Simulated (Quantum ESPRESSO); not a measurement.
# InGa3N4 (ordered alloy, x = 0.75, cubic ordering, run in its primitive cell, cell built by hand): band edges, effective masses and transport, part 5 of 7

Aim: where do the bands of InGa3N4 (ordered alloy, x = 0.75, cubic ordering, run in its primitive cell, cell built by hand) have their extrema, how heavy are electrons and holes, and what Seebeck coefficient follows?

Quantum ESPRESSO 7.5; DFT PBEsol, scalar-relativistic, plane waves, GBRV ultrasoft pseudopotentials.

So far, gap on the ground-state mesh (eV): step 2 (a first look on a coarse mesh) 0.923; step 3 (relaxing the structure) 0.994. The relaxed cell has a = 4.614 Å (conventional setting).

The structure was built from a prototype and need not be the compound's stable phase.

### 6. Bands along a path

The levels are followed along a path through the zone.

A path through the symmetry points, for the eye.

File bands.in:

```
&control
  verbosity = 'high'
   calculation = 'bands'
   prefix = 'x'
   outdir = './tmp'
   pseudo_dir = './pseudo'
/
&system
  nbnd = 59
   ibrav = 0
   nat = 8
   ntyp = 3
   ecutwfc = 45.0
   ecutrho = 270.0
   occupations = 'fixed'
/
&electrons
  diago_full_acc = .true.
  diago_thr_init = 1.0d-9
   conv_thr = 1.0d-12
   mixing_beta = 0.7
   electron_maxstep = 100
/
ATOMIC_SPECIES
 Ga     69.7230  Ga.upf
 In    114.8180  In.upf
 N      14.0070  N.upf
CELL_PARAMETERS angstrom
     4.613844276    0.000000000    0.000000000
     0.000000000    4.613844276    0.000000000
     0.000000000    0.000000000    4.613844276
ATOMIC_POSITIONS crystal
 Ga     0.000000000   0.000000000   0.500000000
 Ga     0.000000000   0.500000000   0.000000000
 Ga     0.500000000   0.000000000   0.000000000
 In     0.500000000   0.500000000   0.500000000
 N      0.235964474   0.235964474   0.764035526
 N      0.235964474   0.764035526   0.235964474
 N      0.764035526   0.235964474   0.235964474
 N      0.764035526   0.764035526   0.764035526
K_POINTS crystal
 50
   0.000000000  0.000000000  0.000000000 1
   0.000000000  0.062500000  0.000000000 1
   0.000000000  0.125000000  0.000000000 1
   0.000000000  0.187500000  0.000000000 1
   0.000000000  0.250000000  0.000000000 1
   0.000000000  0.312500000  0.000000000 1
   0.000000000  0.375000000  0.000000000 1
   0.000000000  0.437500000  0.000000000 1
      [... 42 more points cut here ...]
```

Run with:

```
OMP_NUM_THREADS=1 mpirun -n 4 pw.x -nk 4 -in bands.in > bands.out
```

The program printed:

```text
[banner, memory and clock lines left out]
Program PWSCF v.7.5

     Atomic positions and unit cell read from directory:
     ./tmp/x.save/

     Message from routine setup:
     using ibrav=0 with symmetry is DISCOURAGED, use correct ibrav instead

     G-vector sticks info

     bravais-lattice index     =            0
     lattice parameter (alat)  =       8.7189  a.u.
     unit-cell volume          =     662.8044 (a.u.)^3
     number of atoms/cell      =            8
     number of atomic types    =            3
     number of electrons       =        90.00
     number of Kohn-Sham states=           59
     kinetic-energy cutoff     =      45.0000  Ry
     charge density cutoff     =     270.0000  Ry
     Exchange-correlation= SLA  PW   PSX  PSC
                           (   1   4  10   8   0   0   0)

     celldm(1)=   8.718902  celldm(2)=   0.000000  celldm(3)=   0.000000
     celldm(4)=   0.000000  celldm(5)=   0.000000  celldm(6)=   0.000000

     crystal axes: (cart. coord. in units of alat)
               a(1) = (   1.000000   0.000000   0.000000 )
               a(2) = (   0.000000   1.000000   0.000000 )
               a(3) = (   0.000000   0.000000   1.000000 )

     reciprocal axes: (cart. coord. in units 2 pi/alat)
               b(1) = (  1.000000  0.000000  0.000000 )
               b(2) = (  0.000000  1.000000  0.000000 )
               b(3) = (  0.000000  0.000000  1.000000 )

     PseudoPot. # 1 for Ga read from file:
     ./pseudo/Ga.upf
     Pseudo is Ultrasoft + core correction, Zval = 19.0
     Using radial grid of  871 points,  6 beta functions with:
                l(1) =   0
                l(2) =   0
                l(3) =   1
                l(4) =   1
                l(5) =   2
                l(6) =   2
     Q(r) pseudized with  8 coefficients,  rinner =    1.250   1.250   1.250
                                                       1.250   1.250

     PseudoPot. # 2 for In read from file:
     ./pseudo/In.upf
     Pseudo is Ultrasoft + core correction, Zval = 13.0
     Using radial grid of  889 points,  6 beta functions with:
                l(1) =   0
                l(2) =   0
                l(3) =   1
                l(4) =   1
                l(5) =   2
                l(6) =   2
     Q(r) pseudized with  6 coefficients,  rinner =    1.400   1.400   1.400
                                                       1.400   1.400

     PseudoPot. # 3 for N  read from file:
     ./pseudo/N.upf
     Pseudo is Ultrasoft + core correction, Zval =  5.0
     Using radial grid of  729 points,  4 beta functions with:
                l(1) =   0
                l(2) =   0
                l(3) =   1
                l(4) =   1
     Q(r) pseudized with  8 coefficients,  rinner =    0.900   0.900   0.900

     atomic species   valence    mass     pseudopotential
     Ga               19.00    69.72300     Ga( 1.00)
     In               13.00   114.81800     In( 1.00)
     N                 5.00    14.00700     N ( 1.00)

     24 Sym. Ops. (no inversion) found

   Cartesian axes

     site n.     atom                  positions (alat units)
         1        Ga     tau(   1) = (   0.0000000   0.0000000   0.5000000  )
         2        Ga     tau(   2) = (   0.0000000   0.5000000   0.0000000  )
         3        Ga     tau(   3) = (   0.5000000   0.0000000   0.0000000  )
         4        In     tau(   4) = (   0.5000000   0.5000000   0.5000000  )
         5        N      tau(   5) = (   0.2359645   0.2359645   0.7640355  )
         6        N      tau(   6) = (   0.2359645   0.7640355   0.2359645  )
         7        N      tau(   7) = (   0.7640355   0.2359645   0.2359645  )
         8        N      tau(   8) = (   0.7640355   0.7640355   0.7640355  )

   Crystallographic axes

     site n.     atom                  positions (cryst. coord.)
         1        Ga     tau(   1) = (  0.0000000  0.0000000  0.5000000  )
         2        Ga     tau(   2) = (  0.0000000  0.5000000  0.0000000  )
         3        Ga     tau(   3) = (  0.5000000  0.0000000  0.0000000  )
         4        In     tau(   4) = (  0.5000000  0.5000000  0.5000000  )
         5        N      tau(   5) = (  0.2359645  0.2359645  0.7640355  )
         6        N      tau(   6) = (  0.2359645  0.7640355  0.2359645  )
         7        N      tau(   7) = (  0.7640355  0.2359645  0.2359645  )
         8        N      tau(   8) = (  0.7640355  0.7640355  0.7640355  )

     number of k points=    50
                       cart. coord. in units 2pi/alat
        k(    1) = (   0.0000000   0.0000000   0.0000000), wk =   0.0400000
        k(    2) = (   0.0000000   0.0625000   0.0000000), wk =   0.0400000
        k(    3) = (   0.0000000   0.1250000   0.0000000), wk =   0.0400000
        k(    4) = (   0.0000000   0.1875000   0.0000000), wk =   0.0400000
        k(    5) = (   0.0000000   0.2500000   0.0000000), wk =   0.0400000
        k(    6) = (   0.0000000   0.3125000   0.0000000), wk =   0.0400000
        [...]

                       cryst. coord.
        k(    1) = (   0.0000000   0.0000000   0.0000000), wk =   0.0400000
        k(    2) = (   0.0000000   0.0625000   0.0000000), wk =   0.0400000
        k(    3) = (   0.0000000   0.1250000   0.0000000), wk =   0.0400000
        k(    4) = (   0.0000000   0.1875000   0.0000000), wk =   0.0400000
        k(    5) = (   0.0000000   0.2500000   0.0000000), wk =   0.0400000
        k(    6) = (   0.0000000   0.3125000   0.0000000), wk =   0.0400000
        [...]

     Dense  grid:    49509 G-vectors     FFT dimensions: (  45,  45,  45)

     Smooth grid:    27081 G-vectors     FFT dimensions: (  40,  40,  40)

     Dynamical RAM for                 wfc:       3.04 MB

     Dynamical RAM for     wfc (w. buffer):       3.04 MB

     Dynamical RAM for           str. fact:       2.27 MB

     Dynamical RAM for           local pot:       0.00 MB

     Dynamical RAM for          nlocal pot:       5.36 MB

     Dynamical RAM for                qrad:       3.96 MB

     Dynamical RAM for          rho,v,vnew:       4.35 MB

     Dynamical RAM for           G-vectors:       3.04 MB

     Dynamical RAM for          h,s,v(r/c):       0.64 MB

     Dynamical RAM for          <psi|beta>:       0.09 MB

     Dynamical RAM for                 psi:       6.08 MB

     Dynamical RAM for                hpsi:       6.08 MB

     Dynamical RAM for                spsi:       6.08 MB

     Dynamical RAM for      wfcinit/wfcrot:       6.16 MB

     Dynamical RAM for           addusdens:      36.45 MB

     The potential is recalculated from file :
     ./tmp/x.save/charge-density

     Starting wfcs are   61 randomized atomic wfcs

     Band Structure Calculation
     Davidson diagonalization with overlap

     Computing kpt #:     1  of    13 on this pool

     Computing kpt #:     2  of    13 on this pool

     Computing kpt #:     3  of    13 on this pool

     Computing kpt #:     4  of    13 on this pool

     Computing kpt #:     5  of    13 on this pool

     Computing kpt #:     6  of    13 on this pool

     Computing kpt #:     7  of    13 on this pool

     Computing kpt #:     8  of    13 on this pool

     Computing kpt #:     9  of    13 on this pool

     Computing kpt #:    10  of    13 on this pool

     Computing kpt #:    11  of    13 on this pool

     Computing kpt #:    12  of    13 on this pool

     Computing kpt #:    13  of    13 on this pool

     ethr =  1.00E-09,  avg # of iterations = 34.0

     End of band structure calculation

          k = 0.0000 0.0000 0.0000 (  3407 PWs)   bands (ev):

   -82.0891 -82.0891 -82.0891 -82.0888 -82.0888 -82.0888 -82.0436 -82.0436
   -82.0436  -5.1270  -4.3373  -4.3373  -4.3373  -2.9440  -2.9440  -2.9440
    -2.8611  -2.8611  -2.8388  -2.6831  -2.6831  -2.6831  -2.6194  -2.6194
    -2.6133  -2.4830  -2.4830  -2.4830  -2.3544  -2.3544  -0.7476  -0.7476
    -0.7476   4.3236   4.3236   5.1274   7.7043   7.7043   7.7043   8.0079
     8.0079   8.0079  10.5051  10.5051  10.5051  11.4992  13.7292  13.7292
    13.7292  16.6809  17.0646  17.0646  20.5843  20.5843  20.5843  20.9675
    20.9675  22.4606  23.4140

          k = 0.0000 0.0625 0.0000 (  3379 PWs)   bands (ev):

   -82.0890 -82.0890 -82.0889 -82.0887 -82.0887 -82.0884 -82.0435 -82.0435
   -82.0433  -5.1146  -4.3386  -4.3370  -4.3370  -2.9414  -2.9414  -2.9405
    -2.8590  -2.8588  -2.8364  -2.6872  -2.6872  -2.6830  -2.6210  -2.6188
    -2.6143  -2.4889  -2.4889  -2.4824  -2.3558  -2.3553  -0.7962  -0.7352
    -0.7352   4.3304   4.3716   5.1566   7.6789   7.6888   7.6888   7.9666
     8.0017   8.0017  10.3004  10.4817  10.4817  11.7123  13.7549  13.8074
    13.8074  16.7217  17.0924  17.1162  20.4687  20.6089  20.6089  20.9522
    20.9555  22.4541  23.3193

          k = 0.0000 0.1250 0.0000 (  3371 PWs)   bands (ev):

   -82.0890 -82.0890 -82.0888 -82.0887 -82.0887 -82.0884 -82.0435 -82.0435
   -82.0432  -5.0785  -4.3430  -4.3361  -4.3361  -2.9338  -2.9338  -2.9297
[...]
20.9068  22.4316  23.0270

          k = 0.0000 0.1875 0.0000 (  3379 PWs)   bands (ev):

[...]
14.3875  16.9347  17.3678  17.4917  19.7681  20.7932  20.7932  20.8036
    20.8336  22.3873  22.5588

     [... levels at further points cut ...]
          k = 0.5000 0.5000 0.0000 (  3388 PWs)   bands (ev):

   -82.0890 -82.0890 -82.0888 -82.0888 -82.0888 -82.0888 -82.0437 -82.0435
   -82.0435  -4.5122  -4.4630  -4.4630  -4.2756  -2.8633  -2.8633  -2.8570
    -2.8286  -2.8215  -2.7921  -2.7136  -2.7136  -2.6918  -2.6834  -2.6834
    -2.6423  -2.5935  -2.5935  -2.4016  -2.3726  -1.4132  -1.4023  -1.4023
    -1.4018   5.1929   5.1929   5.3477   5.4173   7.1913   7.3880   7.3880
     7.6318   9.0288   9.5417   9.7687   9.7687  15.6019  16.2757  16.2757
    16.8470  17.2434  17.2434  17.5935  18.6043  19.1636  19.2347  19.2347
    20.7418  20.8413  21.7821

     XML data file, pseudopotentials, collected wavefunctions
```

Elapsed: 38 s, on 4 MPI ranks of Arm Neoverse V2, shared host; peak memory 0.09 GiB.

The electronic bands at the labelled points (eV, zero at the Fermi or highest occupied level of the dense run; v1 is the highest filled band, c1 the lowest empty one):

| point | v4 | v3 | v2 | v1 | c1 | c2 | c3 | c4 |
| --- | --- | --- | --- | --- | --- | --- | --- | --- |
| Γ | -2.50 | 0.00 | 0.00 | 0.00 | 0.99 | 3.22 | 3.22 | 3.22 |
| halfway | -2.28 | -1.49 | -0.39 | -0.39 | 2.58 | 3.60 | 4.33 | 4.33 |
| X | -1.64 | -1.64 | -1.13 | -1.13 | 3.84 | 4.01 | 5.86 | 5.86 |
| halfway | -2.10 | -1.77 | -0.92 | -0.91 | 4.35 | 4.73 | 6.02 | 6.14 |
| M | -1.48 | -0.96 | -0.74 | -0.74 | 5.10 | 5.77 | 5.77 | 6.34 |
| halfway | -2.16 | -2.07 | -0.88 | -0.16 | 3.23 | 4.51 | 4.64 | 4.84 |
| Γ | -2.50 | 0.00 | 0.00 | 0.00 | 0.99 | 3.22 | 3.22 | 3.22 |
| halfway | -1.77 | -1.77 | -0.43 | -0.43 | 3.35 | 4.93 | 5.00 | 5.00 |
| R | -1.10 | -0.55 | -0.55 | -0.55 | 3.94 | 3.94 | 3.94 | 4.31 |
| halfway | -1.41 | -1.32 | -1.04 | -0.84 | 4.18 | 4.69 | 6.00 | 6.01 |
| X | -1.64 | -1.64 | -1.13 | -1.13 | 3.84 | 4.01 | 5.86 | 5.86 |
| jump to R | -1.10 | -0.55 | -0.55 | -0.55 | 3.94 | 3.94 | 3.94 | 4.31 |
| halfway | -1.40 | -1.01 | -0.68 | -0.68 | 4.53 | 4.78 | 4.78 | 5.30 |
| M | -1.48 | -0.96 | -0.74 | -0.74 | 5.10 | 5.77 | 5.77 | 6.34 |

On this path the gap is direct, 0.99 eV, with the valence top at Γ and the conduction bottom at Γ.

(Continued in part 6 of 7.)

[Launcher and loader lines and one remark on files are left out of these logs.]

[Logs are printed without paths, hosts, clocks, repeated set-up lines and the standing remarks that a program may print on its own settings, such as how far it seeks lower states.]

[Hosts, paths, dates, database ids (printed as entryN), source tags and the programs' standing remarks are cut or masked in the printed files.]
